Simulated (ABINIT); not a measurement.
**GaI3 (Pm-3m): phonons by linear response**

How does GaI3 (Pm-3m) vibrate, and is this structure a minimum?

Method: DFT LDA, scalar-relativistic, plane waves, HGH norm-conserving pseudopotentials, in ABINIT 10.8.3.

The structure was built from a prototype and need not be the compound's stable phase.

### Step 1. The structure

It takes space group Pm-3m (No. 221, cubic). The conventional cell has a = 5.471 Å, b = 5.471 Å, c = 5.471 Å, α = 90.00°, β = 90.00°, γ = 90.00°. Ga has 6 I at 2.74 Å nearest. I has 2 Ga at 2.74 Å nearest. Farther neighbours and most contacts between anions are not listed.

As a file:

```cif
data_structure
_symmetry_space_group_name_H-M 'P 1'
_symmetry_Int_Tables_number 1
_cell_length_a 5.4708
_cell_length_b 5.4708
_cell_length_c 5.4708
_cell_angle_alpha 90.000
_cell_angle_beta 90.000
_cell_angle_gamma 90.000
_cell_volume 163.74
loop_
_atom_site_label
_atom_site_type_symbol
_atom_site_fract_x
_atom_site_fract_y
_atom_site_fract_z
_atom_site_occupancy
Ga1 Ga 0.00000 0.00000 0.00000 1
I2 I 0.50000 0.00000 0.00000 1
I3 I 0.00000 0.50000 0.00000 1
I4 I 0.00000 0.00000 0.50000 1
```

### Step 2. A first look

A first run with smearing and empty bands tells whether the crystal has a gap, which decides between fixed occupations and smearing later on.

probe.abi

```
# ground state
tolvrs 1.0d-08
prtden 1
prtwf 1

# basis, mesh and filling
ecut 20.0
ixc 7
ngkpt 4 4 4
nshiftk 1
shiftk 0.0 0.0 0.0
istwfk *1
occopt 7
tsmear 0.005
nband 19
nstep 100
diemac 9.0
prtebands 0
prtgsr 0
useylm 1

# cell and atoms
acell 3*1.0 Angstrom
rprim 
    5.4708 0.0 0.0
    0.0 5.4708 0.0
    0.0 0.0 5.4708
ntypat 2
znucl 31 53
natom 4
typat 1 2 2 2
xred 
    0.0 0.0 0.0
    0.5 0.0 0.0
    0.0 0.5 0.0
    0.0 0.0 0.5
pp_dirpath "./pseudo"
pseudos "Ga.hgh, I.hgh"
```

Run with:

```bash
OMP_NUM_THREADS=1 mpirun -n 4 abinit probe.abi > probe.log
```

Numbers of over 12 decimals in the logs are rounded to 6 here.

probe.abo, the main output file:

```text
[banners, grids, parts of the stress and lines that vanish by symmetry left out]
- input  file    -> probe.abi
- output file    -> probe.abo
- root for input  files -> probei
[...]
Symmetries : space group Pm -3 m (#221); Bravais cP (primitive cubic)
[...]
mpw =        4748          nfft =       91125          nkpt =          10
[...]
== DATASET  1 ==================================================================
[...]
cutoff_energies: {ecut:  20.0, pawecutdg:  -1.0, }
[...]
Exchange-correlation functional for the present dataset will be:
  LDA: Perdew-Wang 92 LSD fit to Ceperley-Alder data - ixc=7
[...]
ETOT  1  -36.868542526070    -3.687E+01 5.051E-02 1.065E+02
 ETOT  2  -36.904541657840    -3.600E-02 4.444E-03 1.744E+01
 ETOT  3  -36.907446238466    -2.905E-03 7.293E-04 1.715E+00
 ETOT  4  -36.907722841265    -2.766E-04 4.164E-04 5.611E-01
 ETOT  5  -36.907762676882    -3.984E-05 1.298E-04 2.044E-03
 ETOT  6  -36.907762919551    -2.427E-07 1.754E-04 4.577E-05
 ETOT  7  -36.907762925228    -5.677E-09 8.635E-05 2.158E-06
 ETOT  8  -36.907762925473    -2.456E-10 1.128E-04 1.660E-08
 ETOT  9  -36.907762925475    -1.677E-12 5.277E-05 1.103E-10
 At SCF step    9       vres2   =  1.10E-10 < tolvrs=  1.00E-08 =>converged.
[...]
sigma(1 1)= -1.31792097E-05  sigma(3 2)=  0.00000000E+00
  sigma(2 2)= -1.31792097E-05  sigma(3 1)=  0.00000000E+00
  sigma(3 3)= -1.31792097E-05  sigma(2 1)=  0.00000000E+00
[...]
convergence: {deltae: -1.677E-12, res2:  1.103E-10, residm:  5.277E-05, diffor: null, }
etotal    :  -3.69077629E+01
[...]
sigma(1 1)= -1.31792097E-05  sigma(3 2)=  0.00000000E+00
  sigma(2 2)= -1.31792097E-05  sigma(3 1)=  0.00000000E+00
  sigma(3 3)= -1.31792097E-05  sigma(2 1)=  0.00000000E+00
[...]
- sigma(1 1)= -3.87745736E-01  sigma(3 2)=  0.00000000E+00
- sigma(2 2)= -3.87745736E-01  sigma(3 1)=  0.00000000E+00
- sigma(3 3)= -3.87745736E-01  sigma(2 1)=  0.00000000E+00
[...]
fcart     -0.0000000000E+00 -0.0000000000E+00 -0.0000000000E+00
           strten     -1.3179209683E-05 -1.3179209683E-05 -1.3179209683E-05
================================================================================

[key lines of the parts left out:]
pressure_GPa:   3.8775E-01
```

Elapsed: 8.7 s, on 4 MPI ranks of Arm Neoverse V2, shared host.

Read from the output:

| Quantity | Value |
| --- | --- |
| volume per atom | 40.93 Å³ |
| pressure | 0.3877 GPa |
| gap on the k-mesh | 0 eV |

No gap opens on this mesh, so smearing is kept; the printed pressure holds the stress of the finite basis too.

### Step 3. Rough relaxation

The typed start is rough, so a first relaxation with smearing and loose thresholds takes it towards rest cheaply.

prerelax.abi

```
# relaxation
ionmov 2
optcell 2
dilatmx 1.15
chkdilatmx 0
ntime 40
tolmxf 3.0d-04
tolvrs 1.0d-10
prtwf 0
prtden 0
chksymtnons 0

# basis, mesh and filling
ecut 21.0
ecutsm 3.0
ixc 7
ngkpt 4 4 4
nshiftk 1
shiftk 0.0 0.0 0.0
istwfk *1
occopt 7
tsmear 0.005
nband 19
nstep 100
diemac 1000000.0
prtebands 0
prtgsr 0
useylm 1

# cell and atoms
acell 3*1.0 Angstrom
rprim 
    5.4708 0.0 0.0
    0.0 5.4708 0.0
    0.0 0.0 5.4708
ntypat 2
znucl 31 53
natom 4
typat 1 2 2 2
xred 
    0.0 0.0 0.0
    0.5 0.0 0.0
    0.0 0.5 0.0
    0.0 0.0 0.5
pp_dirpath "./pseudo"
pseudos "Ga.hgh, I.hgh"
```

Run with:

```bash
OMP_NUM_THREADS=1 mpirun -n 4 abinit prerelax.abi > prerelax.log
```

prerelax.abo, the main output file:

```text
[banners, grids, parts of the stress and lines that vanish by symmetry left out]
- input  file    -> prerelax.abi
- output file    -> prerelax.abo
- root for input  files -> prerelaxi
[...]
Symmetries : space group Pm -3 m (#221); Bravais cP (primitive cubic)
[...]
mpw =        7809          nfft =      125000          nkpt =          10
[...]
== DATASET  1 ==================================================================
[...]
cutoff_energies: {ecut:  21.0, pawecutdg:  -1.0, }
[...]
Exchange-correlation functional for the present dataset will be:
  LDA: Perdew-Wang 92 LSD fit to Ceperley-Alder data - ixc=7
[...]
ETOT  1  -36.862186994877    -3.686E+01 5.376E-02 1.477E+02
 ETOT  2  -36.906807532329    -4.462E-02 4.772E-03 8.256E+00
 ETOT  3  -36.907466339596    -6.588E-04 9.010E-04 1.816E+00
 ETOT  4  -36.907525645146    -5.931E-05 3.346E-04 9.717E-01
[...]
ETOT 10  -36.907787028559     1.279E-13 1.305E-06 7.963E-13
 At SCF step   10       vres2   =  7.96E-13 < tolvrs=  1.00E-10 =>converged.
[...]
sigma(1 1)= -5.53632697E-07  sigma(3 2)=  0.00000000E+00
  sigma(2 2)= -5.53632697E-07  sigma(3 1)=  0.00000000E+00
  sigma(3 3)= -5.53632697E-07  sigma(2 1)=  0.00000000E+00
[...]
convergence: {deltae:  1.279E-13, res2:  7.963E-13, residm:  1.305E-06, diffor: null, }
etotal    :  -3.69077870E+01
[...]
At Broyd/MD step   3, gradients are converged :
[...]
sigma(1 1)= -5.53632697E-07  sigma(3 2)=  0.00000000E+00
  sigma(2 2)= -5.53632697E-07  sigma(3 1)=  0.00000000E+00
  sigma(3 3)= -5.53632697E-07  sigma(2 1)=  0.00000000E+00
[...]
- sigma(1 1)= -1.62884363E-02  sigma(3 2)=  0.00000000E+00
- sigma(2 2)= -1.62884363E-02  sigma(3 1)=  0.00000000E+00
- sigma(3 3)= -1.62884363E-02  sigma(2 1)=  0.00000000E+00
[...]
fcart     -0.0000000000E+00 -0.0000000000E+00 -0.0000000000E+00
           strten     -5.5363269690E-07 -5.5363269690E-07 -5.5363269690E-07
================================================================================

[key lines of the parts left out:]
pressure_GPa:   1.6288E-02
Total energy (etotal) [Ha]= -3.69077870285593E+01
```

It took 37 s on 4 MPI ranks.

Relaxation path:

| step | energy less that of the first step (eV) | largest force (eV/Å) | volume (Å³) |
| --- | --- | --- | --- |
| 1 | 0.0000 | 0.0000 | 163.74 |
| 2 | -0.0010 | 0.0000 | 164.02 |
| 3 | -0.0060 | 0.0000 | 167.10 |

| conventional cell, symmetrised | before | after | change |
| --- | --- | --- | --- |
| a (Å) | 5.471 | 5.508 | +0.7 % |
| b (Å) | 5.471 | 5.508 | +0.7 % |
| c (Å) | 5.471 | 5.508 | +0.7 % |
| volume (Å³/atom) | 40.93 | 41.77 | +2.0 % |

Numbers from this step:

* volume per atom: 41.77 Å³
* pressure: 0.01629 GPa

The volume changes by +2.0 % in this run and stands +2.0 % from the first cell.

### Step 4. Relaxation

The harmonic expansion needs vanishing forces, and a free crystal bears no stress, so cell and atoms are brought to rest. Stress is more sensitive to the basis than forces are: the last 3 Ha under the cutoff are smoothed with ecutsm, and the cutoff is raised above that of the later runs.

relax.abi

```
# relaxation
ionmov 2
optcell 2
dilatmx 1.08
ntime 40
tolmxf 1.0d-05
tolvrs 1.0d-14
prtwf 0
prtden 0
chksymtnons 0

# basis, mesh and filling
ecut 26.0
ecutsm 3.0
ixc 7
ngkpt 6 6 6
nshiftk 1
shiftk 0.0 0.0 0.0
istwfk *1
occopt 7
tsmear 0.01
nband 19
nstep 100
diemac 1000000.0
prtebands 0
prtgsr 0
useylm 1

# cell and atoms
acell 3*1.0 Angstrom
rprim 
    5.507927888 0.0 0.0
    0.0 5.507927888 0.0
    0.0 0.0 5.507927888
ntypat 2
znucl 31 53
natom 4
typat 1 2 2 2
xred 
    0.0 0.0 0.0
    0.5 0.0 0.0
    0.0 0.5 0.0
    0.0 0.0 0.5
pp_dirpath "./pseudo"
pseudos "Ga.hgh, I.hgh"
```

Run with:

```bash
OMP_NUM_THREADS=1 mpirun -n 4 abinit relax.abi > relax.log
```

relax.abo, the main output file:

```text
[banners, grids, parts of the stress and lines that vanish by symmetry left out]
- input  file    -> relax.abi
- output file    -> relax.abo
- root for input  files -> relaxi
[...]
Symmetries : space group Pm -3 m (#221); Bravais cP (primitive cubic)
[...]
mpw =        9045          nfft =      157464          nkpt =          20
[...]
== DATASET  1 ==================================================================
[...]
cutoff_energies: {ecut:  26.0, pawecutdg:  -1.0, }
[...]
Exchange-correlation functional for the present dataset will be:
  LDA: Perdew-Wang 92 LSD fit to Ceperley-Alder data - ixc=7
[...]
ETOT  1  -36.871470903425    -3.687E+01 5.837E-02 1.831E+02
 ETOT  2  -36.911043711298    -3.957E-02 5.793E-03 5.454E+00
 ETOT  3  -36.911230087749    -1.864E-04 2.041E-03 2.021E+00
 ETOT  4  -36.911250049236    -1.996E-05 1.330E-03 8.689E-01
 ETOT  5  -36.911273238986    -2.319E-05 7.176E-04 4.914E-03
[...]
At SCF step   12       vres2   =  9.60E-15 < tolvrs=  1.00E-14 =>converged.
[...]
sigma(1 1)= -2.35512746E-06  sigma(3 2)=  0.00000000E+00
  sigma(2 2)= -2.35512746E-06  sigma(3 1)=  0.00000000E+00
  sigma(3 3)= -2.35512746E-06  sigma(2 1)=  0.00000000E+00
[...]
convergence: {deltae: -4.334E-13, res2:  9.601E-15, residm:  5.132E-05, diffor: null, }
etotal    :  -3.69112740E+01
[...]
ETOT  1  -36.911274400992    -3.691E+01 3.022E-05 2.239E-03
[...]
At SCF step    9       vres2   =  3.39E-15 < tolvrs=  1.00E-14 =>converged.
[...]
sigma(1 1)= -2.16818516E-06  sigma(3 2)=  0.00000000E+00
  sigma(2 2)= -2.16818516E-06  sigma(3 1)=  0.00000000E+00
  sigma(3 3)= -2.16818516E-06  sigma(2 1)=  0.00000000E+00
[...]
convergence: {deltae: -7.105E-14, res2:  3.387E-15, residm:  2.007E-05, diffor: null, }
etotal    :  -3.69112745E+01
[...]
ETOT  1  -36.911261435197    -3.691E+01 2.071E-05 3.027E-01
[...]
ETOT  9  -36.911277542333     1.606E-12 3.047E-06 4.702E-13
 ETOT 10  -36.911277542333    -2.629E-13 4.433E-06 7.566E-15
 At SCF step   10       vres2   =  7.57E-15 < tolvrs=  1.00E-14 =>converged.
[...]
sigma(1 1)= -9.80192343E-09  sigma(3 2)=  0.00000000E+00
  sigma(2 2)= -9.80192342E-09  sigma(3 1)=  0.00000000E+00
  sigma(3 3)= -9.80192342E-09  sigma(2 1)=  0.00000000E+00
[...]
convergence: {deltae: -2.629E-13, res2:  7.566E-15, residm:  4.433E-06, diffor: null, }
etotal    :  -3.69112775E+01
[...]
At Broyd/MD step   3, gradients are converged :
[...]
sigma(1 1)= -9.80192343E-09  sigma(3 2)=  0.00000000E+00
  sigma(2 2)= -9.80192342E-09  sigma(3 1)=  0.00000000E+00
  sigma(3 3)= -9.80192342E-09  sigma(2 1)=  0.00000000E+00
[...]
- sigma(1 1)= -2.88382544E-04  sigma(3 2)=  0.00000000E+00
- sigma(2 2)= -2.88382543E-04  sigma(3 1)=  0.00000000E+00
- sigma(3 3)= -2.88382543E-04  sigma(2 1)=  0.00000000E+00
[...]
fcart     -0.0000000000E+00 -0.0000000000E+00 -0.0000000000E+00
           strten     -9.8019234266E-09 -9.8019234231E-09 -9.8019234222E-09
================================================================================

[key lines of the parts left out:]
pressure_GPa:   2.8838E-04
Total energy (etotal) [Ha]= -3.69112775423330E+01
```

It took 80 s on 4 MPI ranks.

Little changed from the start: no atom moved by 0.005 Å and no cell edge by 0.1 %.

This step gave:

- volume per atom: 41.89 Å³
- pressure: 2.88e-4 GPa

The volume changes by +0.3 % in this run and stands +2.3 % from the first cell.

### Step 5. Self-consistent run for the response

The response is built on these wavefunctions, so the potential is converged far more tightly than an energy would need. Smearing stays on, as the first look found no gap above 0.3 eV.

gs.abi

```
# ground state
tolvrs 1.0d-16
prtden 1
prtwf 1

# basis, mesh and filling
ecut 20.0
ixc 7
ngkpt 6 6 6
nshiftk 1
shiftk 0.0 0.0 0.0
istwfk *1
occopt 7
tsmear 0.01
nband 19
nstep 100
diemac 1000000.0
prtebands 0
prtgsr 0
useylm 1

# cell and atoms
acell 3*1.0 Angstrom
rprim 
    5.512842623 0.0 0.0
    0.0 5.512842623 0.0
    0.0 0.0 5.512842623
ntypat 2
znucl 31 53
natom 4
typat 1 2 2 2
xred 
    0.0 0.0 0.0
    0.5 0.0 0.0
    0.0 0.5 0.0
    0.0 0.0 0.5
pp_dirpath "./pseudo"
pseudos "Ga.hgh, I.hgh"
```

Run with:

```bash
OMP_NUM_THREADS=1 mpirun -n 4 abinit gs.abi > gs.log
```

gs.abo, the main output file:

```text
[banners, grids, parts of the stress and lines that vanish by symmetry left out]
- input  file    -> gs.abi
- output file    -> gs.abo
- root for input  files -> gsi
[...]
Symmetries : space group Pm -3 m (#221); Bravais cP (primitive cubic)
[...]
mpw =        4853          nfft =       91125          nkpt =          20
[...]
== DATASET  1 ==================================================================
[...]
cutoff_energies: {ecut:  20.0, pawecutdg:  -1.0, }
[...]
Exchange-correlation functional for the present dataset will be:
  LDA: Perdew-Wang 92 LSD fit to Ceperley-Alder data - ixc=7
[...]
ETOT  1  -36.870904132748    -3.687E+01 5.767E-02 1.074E+02
 ETOT  2  -36.909698222496    -3.879E-02 1.462E-02 3.240E+00
 ETOT  3  -36.909888384173    -1.902E-04 2.813E-03 1.191E+00
 ETOT  4  -36.909908689681    -2.031E-05 1.357E-03 5.115E-01
 ETOT  5  -36.909932305415    -2.362E-05 1.202E-03 2.917E-03
[...]
ETOT 13  -36.909933026325    -6.750E-13 1.597E-05 2.731E-16
 ETOT 14  -36.909933026326    -4.974E-13 3.048E-05 1.044E-19
 At SCF step   14       vres2   =  1.04E-19 < tolvrs=  1.00E-16 =>converged.
[...]
sigma(1 1)=  5.88663779E-06  sigma(3 2)=  0.00000000E+00
  sigma(2 2)=  5.88663779E-06  sigma(3 1)=  0.00000000E+00
  sigma(3 3)=  5.88663779E-06  sigma(2 1)=  0.00000000E+00
[...]
convergence: {deltae: -4.974E-13, res2:  1.044E-19, residm:  3.048E-05, diffor: null, }
etotal    :  -3.69099330E+01
[...]
sigma(1 1)=  5.88663779E-06  sigma(3 2)=  0.00000000E+00
  sigma(2 2)=  5.88663779E-06  sigma(3 1)=  0.00000000E+00
  sigma(3 3)=  5.88663779E-06  sigma(2 1)=  0.00000000E+00
[...]
- sigma(1 1)=  1.73190863E-01  sigma(3 2)=  0.00000000E+00
- sigma(2 2)=  1.73190863E-01  sigma(3 1)=  0.00000000E+00
- sigma(3 3)=  1.73190863E-01  sigma(2 1)=  0.00000000E+00
[...]
fcart     -0.0000000000E+00 -0.0000000000E+00 -0.0000000000E+00
           strten      5.8866377861E-06  5.8866377861E-06  5.8866377861E-06
================================================================================

[key lines of the parts left out:]
pressure_GPa:  -1.7319E-01
```

Elapsed: 20 s, on 4 MPI ranks.

Numbers from this step:

* pressure: -0.1732 GPa

The cell stands at -0.17 GPa: the relaxation ran with a smoothed and higher cutoff, and the difference is a stress of the finite basis.

(Part 1 of 4 ends here.)

[Host names and launcher messages were left out of these logs when they were recorded.]

[Logs are printed without paths, hosts, clocks, repeated set-up lines and the standing remarks that a program may print on its own settings, such as how far it seeks lower states.]

[Hosts, paths, dates, database ids (printed as entryN), source tags and the programs' standing remarks are cut or masked in the printed files.]
